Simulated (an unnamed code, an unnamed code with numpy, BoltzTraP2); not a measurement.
# LiCuH2 (invented, CuAu-ordered zincblende type): band edges, effective masses and transport, part 3 of 3

Wanted: the gap, valleys, effective masses and constant-relaxation-time transport of LiCuH2 (invented, CuAu-ordered zincblende type).

unnamed code; DFT LDA, scalar-relativistic, plane waves, PAW.

So far. Step 6 (Bands over the whole zone): The path shows an indirect gap of 0.17 eV (valence top between M and Γ, conduction bottom at R). The least direct gap is 1.78 eV. Step 9 (Curvature at the band edges): The refined gap is 0.118 eV, 51 meV under the value on the ground-state mesh, which misses an extremum.

### Step 10. Transport from the interpolated bands

The bands are interpolated by star functions and summed on a fine mesh. With rigid bands and one relaxation time τ, the Seebeck coefficient is free of τ and the conductivities scale with it.

This step: DFT LDA, scalar-relativistic, plane waves, PAW (unnamed code with numpy post-processing).

Numbers from this step:

```yaml
hole_density_of_states_mass_at_300_k: 2.36 m_e, all valleys
electron_density_of_states_mass_at_300_k: 0.88 m_e, all valleys; rough where light
gap_used: 0.1184 eV
```

Rigid bands, constant relaxation time; rows that the mesh does not resolve are left out; y agrees with x. Transport, by row, the first 40 of 48 rows:

```csv
T (K),"doping (cm^-3, + holes)",mu - E_VBM (eV),S x (uV/K),S z (uV/K),sigma/tau x (1/(Ω m s)),sigma/tau z (1/(Ω m s)),kappa_e/tau x (W/(m K s)),kappa_e/tau z (W/(m K s)),S² sigma/tau x (W/(m K² s)),S² sigma/tau z (W/(m K² s)),"R_H, B along z (cm³/C)",Lorenz number (1e-8 V²/K²),conductivity mass (m_e),minority/majority carriers,mean S with tau ~ 1/DOS (uV/K)
300,-1.00e21,0.5402,-26.4,-25.4,7.54e19,5.31e19,5.73e14,3.83e14,5.27e10,3.44e10,-0.003,2.5,0.415,7.60e-11,-15.8
300,-3.00e20,0.3034,-54.1,-57.1,2.46e19,1.60e19,1.75e14,1.10e14,7.20e10,5.20e10,-0.00828,2.35,0.389,2.40e-6,-37.1
300,-1.00e20,0.2012,-106.9,-110.3,8.53e18,5.27e18,5.44e13,3.37e13,9.75e10,6.41e10,-0.0225,2.13,0.379,3.80e-4,-80.2
300,-3.00e19,0.1416,-184.4,-189.2,2.64e18,1.60e18,1.91e13,1.10e13,8.97e10,5.72e10,-0.0698,2.38,0.373,0.012,-151.7
300,-1.00e19,0.108,-219.2,-237.8,1.05e18,6.20e17,1.81e13,8.61e12,5.04e10,3.51e10,-0.153,5.5,-,0.12,-216.2
300,-3.00e18,0.0887,-157,-206.7,6.40e17,3.60e17,2.50e13,1.14e13,1.58e10,1.54e10,-0.157,12.5,-,0.49,-243.1
300,-1.00e18,0.0823,-105.4,-169.6,5.70e17,3.11e17,2.75e13,1.27e13,6.34e9,8.95e9,-0.112,15.5,-,0.79,-242.8
300,-1.00e17,0.0794,-76.5,-147,5.49e17,2.94e17,2.85e13,1.33e13,3.21e9,6.36e9,-0.0809,16.8,-,0.98,-240
300,1.00e17,0.0787,-69.7,-141.5,5.45e17,2.91e17,2.86e13,1.34e13,2.64e9,5.83e9,-0.0732,17.1,-,0.98,-239.1
300,1.00e18,0.0759,-37.6,-114.7,5.30e17,2.78e17,2.94e13,1.39e13,7.50e8,3.66e9,-0.0355,18.1,-,0.79,-233.7
300,3.00e18,0.0697,36.9,-47.1,5.19e17,2.60e17,3.01e13,1.48e13,7.07e8,5.78e8,0.0567,19.2,-,0.5,-213.5
300,1.00e19,0.0522,221.2,159.5,6.35e17,2.82e17,2.59e13,1.39e13,3.11e10,7.17e9,0.24,14.1,-,0.13,-82.8
300,3.00e19,0.0252,287.2,276,1.37e18,5.60e17,1.80e13,9.31e12,1.13e11,4.27e10,0.167,4.57,0.783,0.018,144.2
300,1.00e20,-0.012,218.5,220.4,4.34e18,1.76e18,2.88e13,1.24e13,2.07e11,8.53e10,0.0554,2.24,0.811,0.0013,162
300,3.00e20,-0.0582,141.7,144.8,1.30e19,5.30e18,8.33e13,3.48e13,2.60e11,1.11e11,0.0184,2.15,0.812,7.40e-5,100
300,1.00e21,-0.1418,78.4,81.9,4.29e19,1.81e19,3.01e14,1.27e14,2.63e11,1.21e11,0.00534,2.34,0.814,8.80e-7,43.4
600,-1.00e21,0.5359,-46.8,-50,7.65e19,5.30e19,1.06e15,7.39e14,1.67e11,1.32e11,-0.00292,2.32,0.41,8.70e-6,-30.7
600,-3.00e20,0.2939,-99.8,-104.7,2.47e19,1.60e19,3.26e14,2.11e14,2.46e11,1.75e11,-0.00833,2.2,0.389,0.0031,-74.2
600,-1.00e20,0.1839,-144.9,-157.8,9.37e18,5.84e18,2.04e14,1.10e14,1.97e11,1.45e11,-0.0195,3.52,-,0.072,-131.4
600,-3.00e19,0.1292,-107.5,-146.3,5.34e18,3.14e18,2.71e14,1.32e14,6.17e10,6.72e10,-0.0224,8.13,-,0.42,-166
600,-1.00e19,0.1123,-63.5,-115.8,4.71e18,2.66e18,3.04e14,1.48e14,1.90e10,3.57e10,-0.0164,10.4,-,0.75,-170.7
600,-3.00e18,0.1064,-43.9,-100.7,4.56e18,2.54e18,3.13e14,1.54e14,8.77e9,2.57e10,-0.013,11.2,-,0.92,-170.7
600,-1.00e18,0.1048,-37.9,-95.9,4.52e18,2.51e18,3.16e14,1.55e14,6.51e9,2.31e10,-0.0119,11.3,-,0.97,-170.5
600,-1.00e17,0.104,-35.2,-93.7,4.51e18,2.50e18,3.17e14,1.56e14,5.59e9,2.19e10,-0.0114,11.4,-,1,-170.4
600,1.00e17,0.1039,-34.6,-93.2,4.50e18,2.49e18,3.17e14,1.56e14,5.40e9,2.17e10,-0.0113,11.5,-,1,-170.4
600,1.00e18,0.1031,-31.9,-91,4.49e18,2.48e18,3.18e14,1.57e14,4.56e9,2.05e10,-0.0108,11.5,-,0.97,-170.3
600,3.00e18,0.1015,-25.7,-86,4.46e18,2.45e18,3.20e14,1.58e14,2.95e9,1.81e10,-0.00962,11.7,-,0.92,-169.9
600,1.00e19,0.0959,-3.5,-67.1,4.39e18,2.37e18,3.27e14,1.63e14,54300000,1.07e10,-0.00532,12.2,-,0.76,-167.8
600,3.00e19,0.0808,60.4,-7.3,4.37e18,2.24e18,3.34e14,1.73e14,1.60e10,1.18e8,0.00743,12.8,-,0.45,-155.1
600,1.00e20,0.0398,194.8,153.4,5.78e18,2.61e18,2.87e14,1.58e14,2.20e11,6.14e10,0.0274,8.61,-,0.11,-60.4
600,3.00e20,-0.0231,213.6,209.1,1.33e19,5.61e18,2.56e14,1.25e14,6.05e11,2.45e11,0.0166,3.3,0.799,0.012,88.2
600,1.00e21,-0.1208,147.9,148.9,4.23e19,1.80e19,5.93e14,2.48e14,9.24e11,3.98e11,0.00526,2.33,0.825,5.70e-4,81.6
900,-1.00e21,0.5286,-68.3,-73.1,7.60e19,5.28e19,1.53e15,1.07e15,3.55e11,2.82e11,-0.00295,2.23,0.413,6.10e-4,-46.4
900,-3.00e20,0.2822,-118.9,-130.1,2.60e19,1.70e19,7.09e14,4.16e14,3.67e11,2.87e11,-0.00772,2.96,-,0.046,-101
900,-1.00e20,0.184,-96.9,-131,1.44e19,8.85e18,8.86e14,4.44e14,1.35e11,1.52e11,-0.00992,6.54,-,0.33,-138
900,-3.00e19,0.1481,-48.1,-99.2,1.22e19,7.12e18,1.03e15,5.14e14,2.83e10,7.01e10,-0.00731,9.07,-,0.72,-147.5
900,-1.00e19,0.1382,-29.1,-84.9,1.18e19,6.78e18,1.07e15,5.35e14,1.00e10,4.88e10,-0.00593,9.74,-,0.9,-148.7
900,-3.00e18,0.1348,-22,-79.3,1.17e19,6.68e18,1.08e15,5.42e14,5.69e9,4.20e10,-0.00538,9.95,-,0.97,-148.9
900,-1.00e18,0.1339,-20,-77.7,1.17e19,6.65e18,1.08e15,5.44e14,4.67e9,4.01e10,-0.00522,10,-,0.99,-148.9
900,-1.00e17,0.1334,-19.1,-76.9,1.17e19,6.64e18,1.08e15,5.45e14,4.24e9,3.93e10,-0.00515,10,-,1,-148.9
```

Mean of the diagonal. The Seebeck coefficient by p-type doping:

```csv
p-type doping (cm^-3),300 K (μV/K),600 K (μV/K),900 K (μV/K)
1.0e17,-93.6,-54.2,-38.2
1.0e18,-63.3,-51.6,-37.3
3.0e18,8.9,-45.8,-35.4
1.0e19,201,-24.7,-28.5
3.0e19,284,37.9,-8.1
1.0e20,219,181,63.7
3.0e20,143,212,180
1.0e21,79.6,148,189
```

The density of states by energy, zero at the valence-band maximum; read off at these points:

energy (eV), density of states (states/eV/cell) and a bar:
```
    -1.50       1.13 ###################
    -1.40       1.15 ####################
    -1.30       1.46 #########################
    -1.20       1.75 ##############################
    -1.10       1.49 ##########################
    -1.00       1.48 #########################
    -0.90       1.37 #######################
    -0.80       1.33 #######################
    -0.70       1.28 ######################
    -0.60       1.26 ######################
    -0.50       1.08 ###################
    -0.40       0.89 ###############
    -0.30       0.89 ###############
    -0.20       0.38 #######
    -0.10       0.27 #####
     0.00       0.02 
     0.10       0.00 
     0.20       0.06 #
     0.30       0.07 #
     0.40       0.10 ##
     0.50       0.10 ##
     0.60       0.12 ##
     0.70       0.13 ##
     0.80       0.15 ###
     0.90       0.17 ###
     1.00       0.16 ###
     1.10       0.17 ###
     1.20       0.23 ####
     1.30       0.19 ###
     1.40       0.24 ####
     1.50       0.25 ####
     1.56       0.32 #####
     1.60       0.32 #####
```

The hot, lightly doped rows show conduction by both carriers. Its onset is set by the gap, which a semilocal level does not get right.

Settings: bands on 18×18×12 points, 2390 star functions (5 a point), sums on 99×99×70; no shift of the gap.

The thermal density-of-states mass of electrons, 0.88 mₑ, agrees with 0.87 mₑ from the curvature and the valley count.

### Step 11. BoltzTraP2

A public code on the same bands checks the own sums.

This step: DFT LDA, scalar-relativistic, plane waves, PAW; rigid bands, constant relaxation time (BoltzTraP2 26.3.1).

The run is started by

```sh
> btp2 -vv -n 2 interpolate -m 5 -e -0.2 -E 0.2 boltztrap.boltztrap
> btp2 -vv -n 2 integrate interpolation.bt2 250:800:250
```

Numbers of over 12 decimals in the logs are rounded to 6 here.

The log of the run:

```text
[... loader messages cut ...]
INFO    │ successfully loaded a VASP calculation
INFO    │ Fermi energy: 0.265109
INFO    │ Number of independent second-order linear response tensors: 2
INFO    │ Nvalence (before BANDANA) = 24.0
INFO    │ BANDANA output
INFO    │ 5 -0.074438 0.085735 True
INFO    │ 6 0.034121 0.085735 True
INFO    │ 7 0.129753 0.164180 True
INFO    │ 8 0.154583 0.176674 True
INFO    │ 9 0.160134 0.195644 True
INFO    │ 10 0.171817 0.242023 True
INFO    │ 11 0.181191 0.262922 True
INFO    │ 12 0.267291 0.580980 True
INFO    │ 13 0.386876 0.638703 True
INFO    │ 14 0.433264 0.752274 True
INFO    │ 15 0.461569 0.780599 True
INFO    │ Nvalence (after BANDANA chops off low and high lying bands) = 14.0
INFO    │ there are 385 irreducible k points in the input
INFO    │ 1925 irreducible k points have been requested
INFO    │ 16 unique rotations
INFO    │ 30800 total k points in the sphere
INFO    │ 2255 irreducible k points have been generated
INFO    │ the interpolation took 0.766 s
INFO    │ about to save the results to <dir>
INFO    │ saving the results took 0.195 s
INFO    │ successfully loaded a BT2 calculation
INFO    │ Fermi energy: 0.265109
INFO    │ sucessfully loaded interpolation.bt2
INFO    │ rebuilding the bands took 0.979 s
INFO    │ computing the DOS took 0.527 s
INFO    │ smoothing the DOS took 0.00128 s
INFO    │ Temperatures: [250. 500. 750.]
INFO    │ Fermi level from DFT: 0.265109
INFO    │ Refined Fermi level: 0.265288
INFO    │ Intrinsic chemical potential for each T: [0.26571241 0.26642639 0.2672802 ]
INFO    │ Chemical potentials: [-0.0524757  -0.05207998 -0.05168426 ...  0.75756443  0.75796015
INFO    │   0.75835588]
INFO    │ computing the FD moments took 1.9 s
INFO    │ trace output file: interpolation.trace
INFO    │ conductivity/seebeck output file: interpolation.condtens
INFO    │ Hall coefficient output file: interpolation.halltens
INFO    │ JSON output file: interpolation.btj
```

The job ended after 11 s (2 threads of Intel Xeon Platinum 8259CL at 2.50GHz (Skylake/Cascade Lake), shared host; peak memory 0.48 GiB; 12 s of CPU time).

Resolved: 1.6 or more steps of the interpolation mesh to the thermal or Fermi wavevector, and some 400 points in the thermal shell; interpolated between the rows of .condtens and .halltens to the stated doping; y agrees with x. Transport, by row:

```csv
T (K),"doping (cm^-3, + holes)",mu - E_VBM (eV),S x (uV/K),S z (uV/K),sigma/tau x (1/(Ω m s)),sigma/tau z (1/(Ω m s)),kappa_e/tau x (W/(m K s)),kappa_e/tau z (W/(m K s)),"R_H xyz, B along z (cm³/C)",resolved by the mesh
250,-1.00e21,0.538,4.5,-27.2,8.52e19,5.49e19,4.72e14,3.24e14,-0.00251,no
250,-3.00e20,0.302,-17.6,-42.2,2.70e19,1.46e19,1.37e14,1.04e14,-0.00708,no
250,-1.00e20,0.204,-135.2,-96.1,7.24e18,5.01e18,4.61e13,3.18e13,-0.0289,no
250,-3.00e19,0.1452,-138.1,-174,2.38e18,1.55e18,1.69e13,7.32e12,-0.0818,no
250,-1.00e19,0.1138,-192.2,-252,1.04e18,5.34e17,8.35e12,3.71e12,-0.16,no
250,-1.00e18,0.0807,-141.3,-209.4,3.62e17,1.63e17,1.19e13,5.59e12,-0.211,no
250,1.00e18,0.0671,20.3,-39.5,2.95e17,1.27e17,1.42e13,6.88e12,0.084,no
250,1.00e19,0.0395,297.8,287,5.00e17,2.02e17,1.01e13,4.95e12,0.411,no
250,3.00e19,0.0145,282.1,286,1.32e18,5.28e17,9.29e12,4.11e12,0.182,no
250,1.00e20,-0.0187,195.5,202.5,4.33e18,1.75e18,2.25e13,9.14e12,0.0561,no
250,3.00e20,-0.0616,124,124.7,1.25e19,5.35e18,7.32e13,2.86e13,0.0192,no
250,1.00e21,-0.1433,53.5,69.4,4.36e19,1.79e19,2.53e14,1.07e14,0.00531,no
500,-1.00e21,0.5365,-21.4,-44.3,7.97e19,5.40e19,8.66e14,5.98e14,-0.00275,no
500,-3.00e20,0.2972,-73.9,-91.5,2.47e19,1.59e19,2.78e14,1.74e14,-0.0083,no
500,-1.00e20,0.1894,-153.5,-153.1,8.75e18,5.45e18,1.09e14,6.80e13,-0.0218,no
500,-3.00e19,0.1279,-145.9,-172.5,3.76e18,2.29e18,1.37e14,6.56e13,-0.0386,no
500,-1.00e19,0.1066,-89.4,-139.4,2.98e18,1.72e18,1.64e14,7.81e13,-0.0303,no
500,-1.00e18,0.096,-44.6,-105.9,2.77e18,1.54e18,1.76e14,8.53e13,-0.0189,no
500,1.00e18,0.0939,-33.7,-96.6,2.75e18,1.51e18,1.77e14,8.65e13,-0.0156,no
500,1.00e19,0.0838,18.2,-51.5,2.67e18,1.41e18,1.83e14,9.21e13,-9.20e-5,no
500,3.00e19,0.0652,117.6,50.8,2.81e18,1.37e18,1.80e14,9.56e13,0.0287,no
500,1.00e20,0.0216,231.8,210.6,4.87e18,2.10e18,1.36e14,7.38e13,0.0412,yes
500,3.00e20,-0.037,199.5,198.8,1.30e19,5.46e18,1.67e14,7.56e13,0.0176,yes
500,1.00e21,-0.1294,126.9,129.2,4.25e19,1.80e19,4.95e14,2.07e14,0.00529,no
750,-1.00e21,0.5323,-50.2,-62.2,7.68e19,5.31e19,1.31e15,8.89e14,-0.00291,no
750,-3.00e20,0.2874,-111.7,-120.9,2.48e19,1.63e19,4.72e14,2.85e14,-0.00829,no
750,-1.00e20,0.1809,-124.3,-148.1,1.14e19,7.00e18,4.60e14,2.36e14,-0.0143,no
750,-3.00e19,0.1373,-71.5,-117,8.40e18,4.92e18,5.80e14,2.86e14,-0.0118,no
750,-1.00e19,0.1242,-41.5,-94.9,7.91e18,4.51e18,6.17e14,3.06e14,-0.0089,no
750,-1.00e18,0.1187,-27.3,-83.9,7.75e18,4.36e18,6.31e14,3.14e14,-0.00737,no
750,1.00e18,0.116,-19.7,-77.7,7.69e18,4.30e18,6.36e14,3.18e14,-0.00629,no
750,1.00e19,0.109,0.8,-60.5,7.57e18,4.16e18,6.50e14,3.28e14,-0.00389,no
750,3.00e19,0.0999,28.6,-35.7,7.51e18,4.03e18,6.61e14,3.38e14,-6.99e-4,no
750,1.00e20,0.0657,131.1,70.9,8.18e18,3.99e18,6.45e14,3.49e14,0.011,yes
750,3.00e20,9.00e-4,214.5,194.4,1.42e19,6.22e18,5.16e14,2.77e14,0.0136,yes
750,1.00e21,-0.1048,173.2,171.5,4.21e19,1.79e19,7.62e14,3.33e14,0.00514,no
```

### Step 12. Another input tried, k-mesh 12×12×10

In this try the input is made faulty on purpose, to show what that does.

An input tried on the way.

This step: DFT LDA, scalar-relativistic, plane waves, PAW (unnamed code).

input.yaml reads:

```yaml
crystal:
  lattice:
    - [2.7604557179, 0.0, 0.0]
    - [0.0, 2.7604557179, 0.0]
    - [0.0, 0.0, 4.1091789571]
  atoms:
    - { symbol: Li, position: [0.0, 0.0, 0.0] }
    - { symbol: Cu, position: [0.5, 0.5, 0.5] }
    - { symbol: H, position: [0.0, 0.5, 0.2756865592] }
    - { symbol: H, position: [0.5, 0.0, 0.7243134408] }
kpoints:
  mp_grid: { grid: [12, 12, 10] }
hamiltonian:
  xc: lda
scf:
  occupations: { method: gaussian, width: 0.01 }
output:
  forces: true
  stress: true
  eigenvalues: true
  boltztrap: { nscf_kmesh: { kspacing: 0.1 } }
```

The run is started by

```sh
> dft run input.yaml --threads 2 --pin off --max-ram 5120MiB --backend cpu --events-out ev --progress --plain --runs-dir out
```

The log of the run:

```text
Error: YAML parse error: error: line 21 column 28: expected sequence start
  --> <input>:21:28
   |
19 |   stress: true
20 |   eigenvalues: true
21 |   boltztrap: { nscf_kmesh: { kspacing: 0.1 } }
   |                            ^ expected sequence start
```

The job ended after 0.03 s (2 threads; peak memory 0.03 GiB).

The input was rejected at the start.

The program's message: “Error: YAML parse error: error: line 21 column 28: expected sequence start
  --> <input>:21:28
   |
19 |   stress: true
20 |   eigenvalues: true
21 |   boltztrap: { nscf_kmesh: { kspacing: 0.1 } } …”

The fault put into the input: a spacing typed where the band mesh wants three integers.

### Step 13. Results

```
gap                                                      : 0.118 eV, indirect
valence-band maximum                                     : Γ–M at 0.55
conduction-band minimum                                  : R
electron masses (mₑ)                                     : 0.171, 0.541, 1.78
electron valleys                                         : 2
hole masses (mₑ)                                         : 0.502, 0.849, 1.67
hole valleys                                             : 4
Seebeck coefficient at 300 K, n-type 1e19 cm⁻³ (x, y, z) : -219, -219, -238 µV/K
Seebeck coefficient at 300 K, p-type 1e19 cm⁻³ (x, y, z) : 221, 221, 160 µV/K
```

What this shows: LiCuH2 (invented, CuAu-ordered zincblende type) has an indirect gap of 0.12 eV at this level, from Γ–M at 0.55 to R, with conductivity masses of 0.36 mₑ (from the curvature) for electrons and 0.80 mₑ for holes. The conduction valley is strongly anisotropic: its heaviest mass is 10 times its lightest. At 1e20 cm⁻³ and 300 K the power factor over τ is larger for holes, by a factor of 1.9; equal relaxation times are assumed, which favours heavy bands. At low doping and high temperature, carriers excited across this gap cut the Seebeck coefficient and raise the Lorenz number. Semilocal functionals usually give gaps that are too small, and light masses that are too light along with them. The structure was built on a prototype and is not known to exist; its stability against other structures was not tested.

[Launcher and loader lines and one remark on files are left out of these logs.]

[Logs are printed without paths, hosts, clocks, repeated set-up lines and the standing remarks that a program may print on its own settings, such as how far it seeks lower states.]

[Hosts, paths, dates, database ids (printed as entryN), source tags and the programs' standing remarks are cut or masked in the printed files.]
